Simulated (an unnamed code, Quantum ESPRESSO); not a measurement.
## Quantum ESPRESSO and the unnamed code on the carriers of Ba2SeS (invented, started as alpha-NaFeO2)

How far can the band-edge numbers of Ba2SeS (invented, started as alpha-NaFeO2) be trusted? Compute them twice, with different programs.

Main program and level: Quantum ESPRESSO 7.5 and the unnamed code; DFT PBE, scalar-relativistic, plane waves, SG15 norm-conserving pseudopotentials, in the first sound run; inputs show where later runs differ.

### Step 1. Set-up

It takes space group R-3m (No. 166, trigonal). Conventional cell: a = 4.624 Å, b = 4.624 Å, c = 22.669 Å, α = 90.00°, β = 90.00°, γ = 120.00°. Nearest to S lie 6 Ba at 3.23 Å. Nearest to Se lie 6 Ba at 3.31 Å. Nearest to Ba lie 3 S at 3.23 Å and 3 Se at 3.31 Å. Farther neighbours and most contacts between anions are not listed.

### Step 2. Ground state, Quantum ESPRESSO

The self-consistent density of the unstrained cell, on which its band runs build.

scf.in reads:

```
&control
   calculation = 'scf'
   prefix = 'x'
   outdir = './tmp'
   pseudo_dir = './pseudo'
   tprnfor = .true.
   tstress = .true.
/
&system
   ibrav = 0
   nat = 4
   ntyp = 3
   ecutwfc = 60.0
   occupations = 'fixed'
   nbnd = 18
/
&electrons
   conv_thr = 1.0d-12
   mixing_beta = 0.7
   electron_maxstep = 100
/
ATOMIC_SPECIES
 S      32.0600  S.upf
 Se     78.9710  Se.upf
 Ba    137.3270  Ba.upf
CELL_PARAMETERS angstrom
     2.311898131    1.334775008    7.556345925
    -2.311898131    1.334775008    7.556345925
     0.000000000   -2.669550017    7.556345925
ATOMIC_POSITIONS crystal
 S      0.000000000   0.000000000   0.000000000
 Se     0.500000000   0.500000000   0.500000000
 Ba     0.252774917   0.252774917   0.252774917
 Ba     0.747225083   0.747225083   0.747225083
K_POINTS automatic
 6 6 6 0 0 0
```

Launch:

```bash
> OMP_NUM_THREADS=1 mpirun -n 4 pw.x -nk 4 -in scf.in > scf.out
```

The log of the run:

```text
Program PWSCF v.7.5

     This program is part of the open-source Quantum ESPRESSO suite
     for quantum simulation of materials; please cite
         "P. Giannozzi et al., J. Phys.:Condens. Matter 21 395502 (2009);
         "P. Giannozzi et al., J. Phys.:Condens. Matter 29 465901 (2017);
         "P. Giannozzi et al., J. Chem. Phys. 152 154105 (2020);
     in publications or presentations arising from this work. More details at

     Message from routine setup:
     using ibrav=0 with symmetry is DISCOURAGED, use correct ibrav instead

     G-vector sticks info
     --------------------
     sticks:   dense  smooth     PW     G-vecs:    dense   smooth      PW
     Sum        2427    2427    721                59255    59255    9639

     Using Slab Decomposition

     bravais-lattice index     =            0
     lattice parameter (alat)  =      15.1443  a.u.
     unit-cell volume          =     944.1401 (a.u.)^3
     number of atoms/cell      =            4
     number of atomic types    =            3
     number of electrons       =        32.00
     number of Kohn-Sham states=           18
     kinetic-energy cutoff     =      60.0000  Ry
     charge density cutoff     =     240.0000  Ry
     scf convergence threshold =      1.0E-12
     mixing beta               =       0.7000
     number of iterations used =            8  plain     mixing
     Exchange-correlation= PBE
                           (   1   4   3   4   0   0   0)

     celldm(1)=  15.144344  celldm(2)=   0.000000  celldm(3)=   0.000000
     celldm(4)=   0.000000  celldm(5)=   0.000000  celldm(6)=   0.000000

     crystal axes: (cart. coord. in units of alat)
               a(1) = (   0.288481   0.166555   0.942888 )
               a(2) = (  -0.288481   0.166555   0.942888 )
               a(3) = (   0.000000  -0.333109   0.942888 )

     reciprocal axes: (cart. coord. in units 2 pi/alat)
               b(1) = (  1.733217  1.000673  0.353524 )
               b(2) = ( -1.733217  1.000673  0.353524 )
               b(3) = (  0.000000 -2.001346  0.353524 )

     PseudoPot. # 1 for S  read from file:
     ./pseudo/S.upf
     Pseudo is Norm-conserving, Zval =  6.0
     Using radial grid of  602 points,  4 beta functions with:
                l(1) =   0
                l(2) =   0
                l(3) =   1
                l(4) =   1

     PseudoPot. # 2 for Se read from file:
     ./pseudo/Se.upf
     Pseudo is Norm-conserving, Zval =  6.0
     Using radial grid of  602 points,  6 beta functions with:
                l(1) =   0
                l(2) =   0
                l(3) =   1
                l(4) =   1
                l(5) =   2
                l(6) =   2

     PseudoPot. # 3 for Ba read from file:
     ./pseudo/Ba.upf
     Pseudo is Norm-conserving, Zval = 10.0
     Using radial grid of  602 points,  8 beta functions with:
                l(1) =   0
                l(2) =   0
                l(3) =   1
                l(4) =   1
                l(5) =   2
                l(6) =   2
                l(7) =   3
                l(8) =   3

     atomic species   valence    mass     pseudopotential
     S                 6.00    32.06000     S ( 1.00)
     Se                6.00    78.97100     Se( 1.00)
     Ba               10.00   137.32700     Ba( 1.00)

     12 Sym. Ops., with inversion, found

   Cartesian axes

     site n.     atom                  positions (alat units)
         1        S      tau(   1) = (   0.0000000   0.0000000   0.0000000  )
         2        Se     tau(   2) = (   0.0000000  -0.0000000   1.4143324  )
         3        Ba     tau(   3) = (  -0.0000000  -0.0000000   0.7150155  )
         4        Ba     tau(   4) = (  -0.0000000  -0.0000000   2.1136494  )

     number of k points=    32
                       cart. coord. in units 2pi/alat
        k(    1) = (   0.0000000   0.0000000   0.0000000), wk =   0.0092593
        k(    2) = (   0.0000000  -0.3335577   0.0589206), wk =   0.0555556
        k(    3) = (   0.0000000  -0.6671155   0.1178412), wk =   0.0555556
        k(    4) = (  -0.0000000   1.0006732  -0.1767618), wk =   0.0277778
        k(    5) = (  -0.2888695  -0.1667789   0.1178412), wk =   0.0555556
        k(    6) = (  -0.2888695  -0.5003366   0.1767618), wk =   0.1111111
        k(    7) = (  -0.2888695   1.1674521  -0.1178412), wk =   0.1111111
        k(    8) = (  -0.2888695   0.8338943  -0.0589206), wk =   0.1111111
        k(    9) = (  -0.2888695   0.5003366   0.0000000), wk =   0.0555556
        k(   10) = (  -0.5777389  -0.3335577   0.2356824), wk =   0.0555556
        k(   11) = (  -0.5777389   1.3342309  -0.0589206), wk =   0.1111111
        k(   12) = (  -0.5777389   1.0006732   0.0000000), wk =   0.0555556
        k(   13) = (   0.8666084   0.5003366  -0.3535237), wk =   0.0277778
        k(   14) = (  -0.0000000   0.0000000   0.1767618), wk =   0.0185185
        k(   15) = (  -0.0000000  -0.3335577   0.2356824), wk =   0.0555556
        k(   16) = (  -0.0000000   1.3342309  -0.0589206), wk =   0.0555556
[...]
k(   25) = (   1.1554779  -0.0000000  -0.1767618), wk =   0.0555556
        k(   26) = (   0.8666084   0.5003366  -0.1767618), wk =   0.0555556
        k(   27) = (  -0.0000000   0.0000000   0.3535237), wk =   0.0185185
        k(   28) = (  -0.0000000   1.6677887   0.0589206), wk =   0.0555556
        k(   29) = (  -0.0000000   1.3342309   0.1178412), wk =   0.0555556
        k(   30) = (   1.4443474   0.8338943  -0.2356824), wk =   0.0555556
        k(   31) = (   1.4443474   0.5003366  -0.1767618), wk =   0.0555556
        k(   32) = (  -0.0000000   0.0000000  -0.5302855), wk =   0.0092593

     Dense  grid:    59255 G-vectors     FFT dimensions: (  75,  75,  75)

     Initial potential from superposition of free atoms

     starting charge      31.1881, renormalised to      32.0000
     Starting wfcs are random

     per-process dynamical memory:    86.4 Mb

     Self-consistent Calculation

     iteration #  1     ecut=    60.00 Ry     beta= 0.70
     Davidson diagonalization with overlap
     ethr =  1.00E-02,  avg # of iterations =  8.8

     total energy              =    -142.75317290 Ry
     estimated scf accuracy    <       0.35462323 Ry

     iteration #  2     ecut=    60.00 Ry     beta= 0.70
     Davidson diagonalization with overlap
     ethr =  1.11E-03,  avg # of iterations =  3.0

     total energy              =    -142.87471769 Ry
     estimated scf accuracy    <       0.14624119 Ry

     iteration #  3     ecut=    60.00 Ry     beta= 0.70
     Davidson diagonalization with overlap
     ethr =  4.57E-04,  avg # of iterations =  2.1

[...]
iteration #  7     ecut=    60.00 Ry     beta= 0.70
     Davidson diagonalization with overlap
     ethr =  7.37E-08,  avg # of iterations =  4.5

     total energy              =    -142.90685496 Ry
     estimated scf accuracy    <       0.00000183 Ry

     iteration #  8     ecut=    60.00 Ry     beta= 0.70
     Davidson diagonalization with overlap
     ethr =  5.71E-09,  avg # of iterations =  6.8

     total energy              =    -142.90685779 Ry
     estimated scf accuracy    <       0.00000085 Ry

     iteration #  9     ecut=    60.00 Ry     beta= 0.70
     Davidson diagonalization with overlap
     c_bands:  1 eigenvalues not converged
     ethr =  2.66E-09,  avg # of iterations =  3.7

     total energy              =    -142.90685800 Ry
     estimated scf accuracy    <          4.2E-09 Ry

     iteration # 10     ecut=    60.00 Ry     beta= 0.70
     Davidson diagonalization with overlap
     ethr =  1.31E-11,  avg # of iterations = 10.9

     total energy              =    -142.90685805 Ry
     estimated scf accuracy    <          5.1E-09 Ry

     iteration # 11     ecut=    60.00 Ry     beta= 0.70
     Davidson diagonalization with overlap
     ethr =  1.31E-11,  avg # of iterations =  2.2

     total energy              =    -142.90685805 Ry
     estimated scf accuracy    <          7.2E-12 Ry

     iteration # 12     ecut=    60.00 Ry     beta= 0.70
     Davidson diagonalization with overlap
     ethr =  1.00E-13,  avg # of iterations =  7.4

     total energy              =    -142.90685805 Ry
     estimated scf accuracy    <          1.8E-12 Ry

     iteration # 13     ecut=    60.00 Ry     beta= 0.70
     Davidson diagonalization with overlap
     ethr =  1.00E-13,  avg # of iterations =  1.1

     End of self-consistent calculation

          k = 0.0000 0.0000 0.0000 (  7427 PWs)   bands (ev):

   -20.7347 -20.7009  -6.8074  -5.8561  -5.8561  -5.8256  -5.8250  -5.8250
    -5.0517  -3.9447   3.5880   4.4489   4.4489   5.4739   5.5223   5.5223
     8.7631   9.2585

          k = 0.0000-0.3336 0.0589 (  7398 PWs)   bands (ev):

   -20.7271 -20.6980  -6.6921  -6.1530  -5.9494  -5.8754  -5.8451  -5.8382
    -4.6966  -4.0993   3.8525   4.5220   4.5684   4.8612   5.2880   5.3748
     8.9775   9.4048

          k = 0.0000-0.6671 0.1178 (  7419 PWs)   bands (ev):

   -20.7102 -20.6935  -6.4806  -6.4710  -6.1072  -5.9127  -5.8857  -5.8845
    -4.4593  -4.2513   4.1069   4.2453   4.6554   4.8921   4.9605   5.1359
     8.6872   9.3843

          k =-0.0000 1.0007-0.1768 (  7402 PWs)   bands (ev):

   -20.6978 -20.6953  -6.5270  -6.5127  -6.0183  -5.9764  -5.9306  -5.9062
    -4.4758  -4.2626   4.2187   4.3365   4.6832   4.7182   4.8068   5.0309
     8.7431   8.8893

          k =-0.2889-0.1668 0.1178 (  7416 PWs)   bands (ev):

   -20.7265 -20.6985  -6.6743  -6.2057  -5.9293  -5.8881  -5.8323  -5.8322
    -4.6563  -4.1328   3.9222   4.5354   4.6128   4.8988   5.1701   5.2345
     9.2077   9.5752

          k =-0.2889-0.5003 0.1768 (  7404 PWs)   bands (ev):

   -20.7142 -20.6949  -6.4947  -6.4502  -6.0321  -5.9476  -5.8992  -5.8439
    -4.4577  -4.2500   4.1633   4.2254   4.6322   4.8755   4.9749   5.1847
     8.9749   9.2580

          k =-0.2889 1.1675-0.1178 (  7403 PWs)   bands (ev):

   -20.6995 -20.6936  -6.4963  -6.4890  -6.0440  -5.9999  -5.9592  -5.9118
    -4.4611  -4.2437   4.1696   4.2300   4.6520   4.7885   4.8763   5.0958
     8.8470   9.7634

          k =-0.2889 0.8339-0.0589 (  7416 PWs)   bands (ev):

   -20.7012 -20.6919  -6.5792  -6.3433  -6.0967  -6.0327  -5.9815  -5.8710
    -4.5128  -4.1836   3.9866   4.3901   4.5759   4.8640   4.9612   5.0284
     9.1110   9.4758

          k =-0.2889 0.5003 0.0000 (  7405 PWs)   bands (ev):

[...]
9.2984   9.6970

          k =-0.5777-0.3336 0.2357 (  7392 PWs)   bands (ev):

[...]
8.1907   9.7103

          k =-0.5777 1.3342-0.0589 (  7420 PWs)   bands (ev):

[...]
8.2728   9.7367

          k =-0.5777 1.0007 0.0000 (  7415 PWs)   bands (ev):

[...]
9.3558   9.7720

          k = 0.8666 0.5003-0.3535 (  7400 PWs)   bands (ev):

[...]
7.5986  10.6681

          k =-0.0000 0.0000 0.1768 (  7442 PWs)   bands (ev):

[...]
9.0190   9.2744

          k =-0.0000-0.3336 0.2357 (  7393 PWs)   bands (ev):

[...]
8.6608   9.4285

          k =-0.0000 1.3342-0.0589 (  7390 PWs)   bands (ev):

[...]
8.1779  10.0962

          k =-0.0000 1.0007 0.0000 (  7410 PWs)   bands (ev):

[...]
k =-0.0000 0.6671 0.0589 (  7408 PWs)   bands (ev):

[...]
k =-0.2889-0.1668 0.2946 (  7409 PWs)   bands (ev):

[...]
k =-0.2889 1.5010 0.0000 (  7404 PWs)   bands (ev):

[...]
k =-0.2889 1.1675 0.0589 (  7404 PWs)   bands (ev):

[...]
k =-0.2889 0.8339 0.1178 (  7421 PWs)   bands (ev):

[...]
k = 1.1555 0.6671-0.2946 (  7415 PWs)   bands (ev):

[...]
k = 1.1555 0.3336-0.2357 (  7407 PWs)   bands (ev):

[...]
k = 1.1555-0.0000-0.1768 (  7420 PWs)   bands (ev):

[...]
9.3996   9.5755

          k = 0.8666 0.5003-0.1768 (  7413 PWs)   bands (ev):

[...]
7.7592  10.2991

          k =-0.0000 0.0000 0.3535 (  7421 PWs)   bands (ev):

[...]
9.2236   9.6151

          k =-0.0000 1.6678 0.0589 (  7402 PWs)   bands (ev):

[...]
8.5597   9.5145

          k =-0.0000 1.3342 0.1178 (  7393 PWs)   bands (ev):

   -20.7042 -20.6995  -6.6511  -6.3403  -5.9617  -5.9427  -5.9324  -5.8548
    -4.6489  -4.1164   3.8648   4.3467   4.5060   4.8448   5.2955   5.3319
     7.8907   9.8715

          k = 1.4443 0.8339-0.2357 (  7412 PWs)   bands (ev):

   -20.7171 -20.7081  -6.4762  -6.4404  -5.9088  -5.8922  -5.8852  -5.8281
    -4.4524  -4.2628   4.1209   4.2201   4.6648   4.9430   5.1580   5.2233
     8.6882   9.3283

          k = 1.4443 0.5003-0.1768 (  7402 PWs)   bands (ev):

   -20.7073 -20.7019  -6.5001  -6.4823  -5.9609  -5.9285  -5.8944  -5.8864
    -4.4678  -4.2559   4.0948   4.1747   4.6725   4.9688   5.0921   5.1333
     8.5946   8.7195

          k =-0.0000 0.0000-0.5303 (  7422 PWs)   bands (ev):

   -20.7220 -20.7138  -6.4549  -6.4454  -5.8465  -5.8465  -5.8347  -5.8347
    -4.4521  -4.2816   4.2728   4.4114   4.7119   4.7119   5.1137   5.1137
     9.3030   9.4749

     highest occupied, lowest unoccupied level (ev):     5.5223    7.5986

!    total energy              =    -142.90685805 Ry
     estimated scf accuracy    <          7.2E-13 Ry

     The total energy is the sum of the following terms:
     one-electron contribution =     -16.65725908 Ry
     hartree contribution      =      19.33913812 Ry
     xc contribution           =     -23.61669370 Ry
     ewald contribution        =    -121.97204339 Ry

     convergence has been achieved in  13 iterations

     Forces acting on atoms (cartesian axes, Ry/au):

     atom    1 type  1   force =     0.00000000    0.00000000    0.00000000
     atom    2 type  2   force =     0.00000000    0.00000000    0.00000000
     atom    3 type  3   force =    -0.00000000   -0.00000000   -0.00001235
     atom    4 type  3   force =     0.00000000   -0.00000000    0.00001235

     Total force =     0.000017     Total SCF correction =     0.000002

     Computing stress (Cartesian axis) and pressure

          total   stress  (Ry/bohr**3)                   (kbar)     P=        0.01
  -0.00000021  -0.00000000  -0.00000000           -0.03       -0.00       -0.00
  -0.00000000  -0.00000021  -0.00000000           -0.00       -0.03       -0.00
  -0.00000000  -0.00000000   0.00000070           -0.00       -0.00        0.10

     Writing all to output data dir ./tmp/x.save/ :
     XML data file, charge density, pseudopotentials, collected wavefunctions

   JOB DONE.
```

Wall time 62 s (4 MPI ranks of AMD EPYC 9R14 (Zen 4), shared host); peak memory 0.18 GiB.

This step gave:

| Item | Value |
| --- | --- |
| free energy | -1944.3469 eV |
| energy per atom | -486.0867 eV |
| volume per atom | 34.98 Å³ |
| pressure | 0.001333 GPa |
| gap on the ground-state mesh | 2.076 eV |

At this level the gap is 2.08 eV on the k-mesh of the self-consistent run, which can miss the band edges.

(Continued in part 2 of 4.)

[Launcher and loader lines and one remark on files are left out of these logs.]

[Logs are printed without paths, hosts, clocks, repeated set-up lines and the standing remarks that a program may print on its own settings, such as how far it seeks lower states.]

[Hosts, paths, dates, database ids (printed as entryN), source tags and the programs' standing remarks are cut or masked in the printed files.]
